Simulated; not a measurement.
# The valence band of GaH13C4N2 as photoemission sees it, part 3 of 4

Wanted: projected DOS of GaH13C4N2, weighted into photoemission and X-ray emission spectra, at several levels of theory.

DFT, PBE, plane-wave PAW, default files, scalar-relativistic (the session's first sound run).

So far. Step 2 (Self-consistent run, DOS and bands): At this level the gap is 3.45 eV on the path. Step 3 (With r²SCAN): At this level the gap is 3.82 eV on the path.

### Step 4. With PBEsol

This step: DFT, PBEsol, plane-wave PAW, default files, scalar-relativistic.

The run is repeated with PBEsol on the same cell, to see how much the levels hang on the functional.

input.yaml

```yaml
crystal:
  lattice:
    - [6.433141, 0.0, 0.0]
    - [1.656468, 6.972119, 0.0]
    - [2.504846, 0.710069, 8.45385]
  atoms:
    - { symbol: Ga, position: [0.548081, 0.089008, 0.125101] }
    - { symbol: Ga, position: [0.451919, 0.910992, 0.874899] }
    - { symbol: "N", position: [0.499489, 0.17617, 0.905433] }
    - { symbol: "N", position: [0.500511, 0.82383, 0.094567] }
    - { symbol: "N", position: [0.341105, 0.220697, 0.28898] }
    - { symbol: "N", position: [0.658895, 0.779303, 0.71102] }
    - { symbol: C, position: [0.301625, 0.767856, 0.206955] }
    - { symbol: C, position: [0.588247, 0.741569, 0.578638] }
    - { symbol: C, position: [0.305089, 0.330555, 0.89761] }
    - { symbol: C, position: [0.694911, 0.669445, 0.10239] }
    - { symbol: C, position: [0.897047, 0.752316, 0.674887] }
    - { symbol: C, position: [0.411753, 0.258431, 0.421362] }
    - { symbol: C, position: [0.698375, 0.232144, 0.793045] }
    - { symbol: C, position: [0.102953, 0.247684, 0.325113] }
    - { symbol: H, position: [0.151403, 0.871908, 0.194536] }
    - { symbol: H, position: [0.358983, 0.162174, 0.529235] }
    - { symbol: H, position: [0.205628, 0.922715, 0.875989] }
    - { symbol: H, position: [0.658978, 0.592033, 0.545713] }
    - { symbol: H, position: [0.320032, 0.4647, 0.937463] }
    - { symbol: H, position: [0.021965, 0.399086, 0.348381] }
    - { symbol: H, position: [0.152241, 0.288285, 0.971829] }
    - { symbol: H, position: [0.592939, 0.23874, 0.393031] }
    - { symbol: H, position: [0.966022, 0.842754, 0.567575] }
    - { symbol: H, position: [0.048257, 0.212159, 0.227768] }
    - { symbol: H, position: [0.679968, 0.5353, 0.062537] }
    - { symbol: H, position: [0.847759, 0.711715, 0.028171] }
    - { symbol: H, position: [0.688073, 0.238213, 0.670005] }
    - { symbol: H, position: [0.641017, 0.837826, 0.470765] }
    - { symbol: H, position: [0.848597, 0.128092, 0.805464] }
    - { symbol: H, position: [0.794372, 0.077285, 0.124011] }
    - { symbol: H, position: [0.715031, 0.375693, 0.813542] }
    - { symbol: H, position: [0.311927, 0.761787, 0.329995] }
    - { symbol: H, position: [0.341022, 0.407967, 0.454287] }
    - { symbol: H, position: [0.978035, 0.600914, 0.651619] }
    - { symbol: H, position: [0.407061, 0.76126, 0.606969] }
    - { symbol: H, position: [0.951743, 0.787841, 0.772232] }
    - { symbol: H, position: [0.711468, 0.637535, 0.224755] }
    - { symbol: H, position: [0.033978, 0.157246, 0.432425] }
    - { symbol: H, position: [0.288532, 0.362465, 0.775245] }
    - { symbol: H, position: [0.284969, 0.624307, 0.186458] }
kpoints:
  mp_grid: { grid: [4, 4, 4] }
  band_path:
    path:
      - [[0.0, 0.0, 0.0], [0.0, 0.0, -0.5]]
      - [[0.0, -0.5, 0.0], [0.0, 0.0, 0.0], [-0.5, 0.0, 0.0]]
      - [[-0.5, -0.5, -0.5], [0.0, 0.0, 0.0], [-0.5, -0.5, 0.0]]
      - [[-0.5, 0.0, -0.5], [0.0, 0.0, 0.0], [0.0, -0.5, -0.5]]
    npoints: 8
scf:
  occupations: { method: fermi_dirac, width: 0.02 }
  n_extra_bands: 40
hamiltonian:
  xc: pbesol
  pseudopotentials: { kind: paw }
output:
  forces: true
  stress: true
  dos:
    projected:
      site_lists:
        Ga: [0, 1]
        "N": [2, 3, 4, 5]
        C: [6, 7, 8, 9, 10, 11, 12, 13]
        H: [14, 15, 16, 17, 18, 19, 20, 21, 22, 23, 24, 25, 26, 27, 28, 29, 30, 31, 32, 33, 34, 35, 36, 37, 38, 39]
    de: 0.05
    e_range: [-36, 12]
    nscf_kmesh: { grid: [6, 6, 4] }
  fatbands: true
```

On the command line:

```console
$ dft run input.yaml --threads 2 --pin off --max-ram 6144MiB --backend cpu --events-out ev --progress --plain --runs-dir out
```

Numbers of over 12 decimals in the logs are rounded to 6 here.

Output:

```text
[...]
Crystal: 40 atoms, lattice volume = 379.177 Å³
Basis set: ecut = 420 eV, 7401 PW (Γ), exchange–correlation on 90×96×120 points (8 copies of the dense FFT grid, shifted against one another)
Bands: 92, of which v1, the nominal top of the filled ones, is band 52 counted from 1 (51 counted from 0)
Symmetry: 2 space group operations
[...]
k-points: 36 of 64
[...]
SCF iter   1: F=—  HF=-11385.966129 eV  |F-HF|=—  |Δ(HF+E_count)|=         —  Δρ=7.69e-3  dr2=2.25e-1  ethr=1.77e-3  ⟨swp⟩=6.0  Hψ=14910  notcnv=0  defer=265
[...]
SCF iter   8: F=-11385.907130 eV  HF=-11385.907129 eV  |F-HF|=1.75e-7  |Δ(HF+E_count)|=   2.33e-7  Δρ=4.82e-6  dr2=8.69e-8  ethr=9.62e-11  ⟨swp⟩=12.9  Hψ=21802  notcnv=0
SCF 1 converged in 8 iterations: F = -11385.907130 eV  dr2 = 8.69e-8
[...]
SCF converged after 8 iterations
Free energy (F): -11385.907130 eV
[...]
Internal energy: -11385.907130 eV  (E = F + TS)
E sigma→0 (E₀):  -11385.907130 eV
Fermi energy:    2.841955 eV
[...]
--- Forces (eV/Å), atoms counted from 1 ---
  atom   1  Ga    -0.25279005    -0.03506874    -0.06898443
  atom   2  Ga     0.25279005     0.03506874     0.06898443
  atom   3  N      0.00761866     0.00607677    -0.01048060
  atom   4  N     -0.00761866    -0.00607677     0.01048060
  atom   5  N     -0.03445051    -0.00712873     0.07742292
  atom   6  N      0.03445051     0.00712873    -0.07742292
  atom   7  C      0.28968407     0.10366075    -0.23322111
  atom   8  C      0.22395194     0.12593555     0.27044679
  atom   9  C      0.25521939    -0.27989307     0.01007372
  atom  10  C     -0.25521939     0.27989307    -0.01007372
  atom  11  C     -0.35639971     0.07439814     0.07589877
  atom  12  C     -0.22395194    -0.12593555    -0.27044679
  atom  13  C     -0.28968407    -0.10366075     0.23322111
  atom  14  C      0.35639971    -0.07439814    -0.07589877
  atom  15  H     -0.06729784     0.08794382    -0.03091359
  atom  16  H     -0.01360188    -0.04841145     0.06025399
  atom  17  H      0.00823935     0.01674317     0.02442947
  atom  18  H      0.01866673    -0.10912771     0.00176479
  atom  19  H      0.06111333     0.06546591     0.03335398
  atom  20  H     -0.00405844     0.08523106     0.01896282
  atom  21  H     -0.06747589    -0.05704593     0.07375649
  atom  22  H      0.08426263    -0.02664413    -0.05677288
  atom  23  H      0.01367405     0.05932418    -0.06346544
  atom  24  H     -0.06113687    -0.03825439    -0.10731243
  atom  25  H     -0.06111333    -0.06546591    -0.03335398
  atom  26  H      0.06747589     0.05704593    -0.07375649
  atom  27  H     -0.05361744    -0.01522451    -0.07412290
  atom  28  H      0.01360188     0.04841145    -0.06025399
  atom  29  H      0.06729784    -0.08794382     0.03091359
  atom  30  H     -0.00823935    -0.01674317    -0.02442947
  atom  31  H      0.00853278     0.11475956     0.04338233
  atom  32  H      0.05361744     0.01522451     0.07412290
  atom  33  H     -0.01866673     0.10912771    -0.00176479
  atom  34  H      0.00405844    -0.08523106    -0.01896282
  atom  35  H     -0.08426263     0.02664413     0.05677288
  atom  36  H      0.06113687     0.03825439     0.10731243
  atom  37  H      0.00445188     0.02658828     0.08573160
  atom  38  H     -0.01367405    -0.05932418     0.06346544
  atom  39  H     -0.00445188    -0.02658828    -0.08573160
  atom  40  H     -0.00853278    -0.11475956    -0.04338233
  max |Σ_I F_I| component: 4.51e-17 eV/Å
--- Stress (GPa, compression-positive) ---
       -0.974736       0.112587       0.019415
        0.112586      -0.688108      -0.143526
        0.019415      -0.143525      -0.999764
  P = ⅓ Tr σ = -0.8875 GPa (-8.875 kbar)
--- Band table (eV; the first three rows and the last of 36) ---
  k-point 0: bands = [... 48 lower, -0.7169, -0.3911, 0.8874, 0.9137, 4.5591, 5.3217, 5.5993, 5.6721, ... 36 higher]
  k-point 1: bands = [... 48 lower, -0.7197, -0.4446, 0.8372, 0.9765, 4.6659, 5.2523, 5.4116, 5.5049, ... 36 higher]
  k-point 2: bands = [... 48 lower, -0.7194, -0.4997, 0.8155, 1.0114, 4.7638, 5.2781, 5.2902, 5.3209, ... 36 higher]
  k-point 35: bands = [... 48 lower, -0.8579, -0.8221, 0.9793, 1.0197, 4.7638, 5.0062, 5.2129, 5.5381, ... 36 higher]
```

Run time: 3.9 min. Hardware: 2 threads of Arm Neoverse V1, shared host; peak memory 1.5 GiB.

Numbers from this step:

| Property | Result |
| --- | --- |
| free energy | -11385.9071 eV |
| Fermi energy | 2.842 eV |
| pressure | -0.8875 GPa |
| gap on the k-mesh | 3.324 eV |
| share of occupied states in no projected shell | 0.0071 of the occupied states in the window |
| gap on the path | 3.324 eV |
| least direct gap on the path | 3.453 eV |

Electronic bands along the path, in eV, zero at the valence-band maximum; v1 is the highest filled band, c1 the lowest empty one:

| point | v4 | v3 | v2 | v1 | c1 | c2 | c3 | c4 |
| --- | --- | --- | --- | --- | --- | --- | --- | --- |
| Γ | -1.88 | -1.56 | -0.28 | -0.25 | 3.39 | 4.16 | 4.43 | 4.51 |
| halfway | -1.89 | -1.61 | -0.33 | -0.19 | 3.50 | 4.09 | 4.25 | 4.34 |
| X | -1.89 | -1.67 | -0.35 | -0.15 | 3.60 | 4.11 | 4.12 | 4.16 |
| jump to Y | -2.00 | -1.72 | -0.41 | 0.00 | 3.45 | 4.24 | 4.34 | 4.34 |
| halfway | -1.95 | -1.64 | -0.38 | -0.09 | 3.47 | 4.01 | 4.32 | 4.43 |
| Γ | -1.88 | -1.56 | -0.28 | -0.25 | 3.39 | 4.16 | 4.43 | 4.51 |
| halfway | -1.91 | -1.64 | -0.41 | -0.13 | 3.67 | 4.03 | 4.08 | 4.44 |
| Z | -1.93 | -1.75 | -0.47 | -0.07 | 3.80 | 4.00 | 4.10 | 4.28 |
| jump to R | -2.02 | -1.99 | -0.19 | -0.15 | 3.60 | 3.84 | 4.05 | 4.37 |
| halfway | -1.95 | -1.79 | -0.27 | -0.15 | 3.75 | 3.83 | 4.09 | 4.27 |
| Γ | -1.88 | -1.56 | -0.28 | -0.25 | 3.39 | 4.16 | 4.43 | 4.51 |
| halfway | -1.95 | -1.73 | -0.33 | -0.14 | 3.60 | 3.99 | 4.24 | 4.28 |
| T | -1.97 | -1.94 | -0.39 | -0.04 | 3.80 | 3.93 | 4.14 | 4.21 |
| jump to U | -1.96 | -1.81 | -0.28 | -0.16 | 3.69 | 3.75 | 4.26 | 4.43 |
| halfway | -1.92 | -1.69 | -0.30 | -0.19 | 3.75 | 3.93 | 4.04 | 4.50 |
| Γ | -1.88 | -1.56 | -0.28 | -0.25 | 3.39 | 4.16 | 4.43 | 4.51 |
| halfway | -1.94 | -1.72 | -0.36 | -0.07 | 3.62 | 3.70 | 4.22 | 4.42 |
| V | -2.02 | -1.84 | -0.18 | -0.15 | 3.32 | 4.04 | 4.09 | 4.26 |

Of the projections kept (Ga s, Ga p, N s, N p, C s, C p, H s, not projected), the largest for each band there; the rest of the weight can lie on other orbitals:

| point | v4 | v3 | v2 | v1 | c1 | c2 | c3 | c4 |
| --- | --- | --- | --- | --- | --- | --- | --- | --- |
| Γ | N p 0.55 | N p 0.48 | N p 0.66 | N p 0.74 | H s 0.38 | Ga p 0.42 | H s 0.21 | Ga p 0.35 |
| X | N p 0.55 | N p 0.44 | N p 0.71 | N p 0.71 | H s 0.26 | N s 0.22 | Ga p 0.42 | H s 0.37 |
| Y | N p 0.51 | N p 0.48 | N p 0.66 | N p 0.75 | Ga p 0.33 | H s 0.26 | H s 0.27 | Ga p 0.26 |
| Γ | N p 0.55 | N p 0.48 | N p 0.66 | N p 0.74 | H s 0.38 | Ga p 0.42 | H s 0.21 | Ga p 0.35 |
| Z | N p 0.56 | N p 0.48 | N p 0.66 | N p 0.74 | H s 0.21 | Ga p 0.23 | H s 0.36 | H s 0.28 |
| R | N p 0.50 | N p 0.48 | N p 0.70 | N p 0.74 | Ga p 0.45 | H s 0.22 | Ga p 0.23 | H s 0.26 |

Simulated valence spectra by photon energy, shown to 13 eV, since a deeper line would dwarf them at some energies; the 100 % can be that line's tail at the edge; this run's widths, added to any smearing of the DOS itself: Gaussian 0.3 eV, Lorentzian 0.2 eV plus 0.03 an eV of depth. The intensity by binding energy, zero at the valence-band maximum; values in % of the maximum within 13 eV:

| binding energy (eV) | 21.2 eV | 150 eV | 400 eV | 1486.7 eV | 5950 eV |
| --- | --- | --- | --- | --- | --- |
| -1 | 1.33 | 0.956 | 0.621 | 0.614 | 0.913 |
| 0 | 28.9 | 15.1 | 5.20 | 3.87 | 5.21 |
| 1 | 4.75 | 2.64 | 1.38 | 1.50 | 2.65 |
| 2 | 35.3 | 16.5 | 7.28 | 9.15 | 17.7 |
| 3 | 48.7 | 24.0 | 13.5 | 19.7 | 41.7 |
| 4 | 50.3 | 14.6 | 6.02 | 7.92 | 26.9 |
| 5 | 84.6 | 21.7 | 8.75 | 15.7 | 81.0 |
| 6 | 55.8 | 18.9 | 7.14 | 6.45 | 15.7 |
| 7 | 82.8 | 29.7 | 11.9 | 11.6 | 24.3 |
| 8 | 28.4 | 14.5 | 8.48 | 16.9 | 85.3 |
| 9 | 4.70 | 6.63 | 5.63 | 6.98 | 16.3 |
| 10 | 1.67 | 23.4 | 20.0 | 27.8 | 54.3 |
| 11 | - | 25.7 | 23.0 | 30.5 | 60.9 |
| 12 | - | 25.2 | 25.7 | 25.7 | 27.6 |

Spectra as before, but with a recipe of its own (widths, and in some runs the light), which changes peak heights and what is resolved: Gaussian 0.3 eV, Lorentzian 0.2 eV plus 0.03 times the binding energy, linear light, analyser at 0°, Fermi edge at 300 K; some photon energies differ too.

Side by side:

| quantity | this run | base run | difference |
| --- | --- | --- | --- |
| gap on the path (eV) | 3.3238 | 3.4549 | -0.131 |
| least direct gap on the path (eV) | 3.4526 | 3.5644 | -0.112 |
| gap on the k-mesh (eV) | 3.3238 | 3.4549 | -0.131 |

One result that differs is the gap on the k-mesh, 3.32 eV against 3.45 eV.

At this level the gap is 3.32 eV on the path.

(Continued in part 4 of 4.)

[Logs are printed without paths, hosts, clocks, repeated set-up lines and the standing remarks that a program may print on its own settings, such as how far it seeks lower states.]

[Hosts, paths, dates, database ids (printed as entryN), source tags and the programs' standing remarks are cut or masked in the printed files.]

[Maps of the electrostatic potential energy from the program leave out the sawtooth potential of an applied field or a dipole correction, so their vacuum need not be flat; work functions include it.]

[Peak lists hold at most the 14 tallest peaks of each spectrum; further lines can be left out.]
